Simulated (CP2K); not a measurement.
Consider 2-chlorothiophene at its PBE geometry (Å).

```xyz
9

Cl    2.9079    0.7107   -0.1005
C     1.2122    0.4261   -0.0265
C     0.5659   -0.7863   -0.1114
C    -0.8468   -0.6362   -0.0138
C    -1.2397    0.6732    0.1414
S     0.1084    1.7427    0.1705
H     1.0850   -1.7323   -0.2401
H    -1.5473   -1.4674   -0.0586
H    -2.2456    1.0695    0.2390
```

Method: CP2K XAS_TDP, all-electron GAPW, PBEh(45%), aug-pc-1, TDA, GW2X-corrected core level, ZORA, spin–orbit coupling.

Predict the bright core excitations at the S L₂,₃ edge.

Leading lines: S6 168.00 eV. The leading line of an atom is its first one with 35 % of the strongest within 2.5 eV of its lowest line over the strength cut. Core ionisation energies at this level: S6 170.69/170.81/171.88 eV; the 2p½ level lies 1.13 eV above the 2p3/2 pair.

The first six lines of each atom with a strength over 0.0003:

```csv
atom,energy (eV),states,"strength, one atom",above the computed threshold
S6 (bonded to 2 C),166.39,2,0.0017,
,166.47,3,0.0008,
,166.52,1,0.0004,
,166.66,2,0.0005,
,166.89,1,0.0018,
,167.52,1,0.0021,
```

Lines are vertical, at one geometry, with no vibrational structure. GW2X ionisation energies and lines can be off by 1 to 2 eV either way, and a good line position may hide errors that cancel. Rydberg lines, and the discretised continuum above threshold, depend on the basis and the box.

The run (CP2K, core-level spectrum, PBEh(45%), all-electron, C4H3ClS, 9 atoms, basis aug-pc-1) took 34 s on 2 threads of Arm Neoverse V2, shared host.

[Banner, clock and machine lines of the logs are left out without a mark of their own.]

[Logs are printed without paths, hosts, clocks, repeated set-up lines and the standing remarks that a program may print on its own settings, such as how far it seeks lower states.]

[Hosts, paths, dates, database ids (printed as entryN), source tags and the programs' standing remarks are cut or masked in the printed files.]
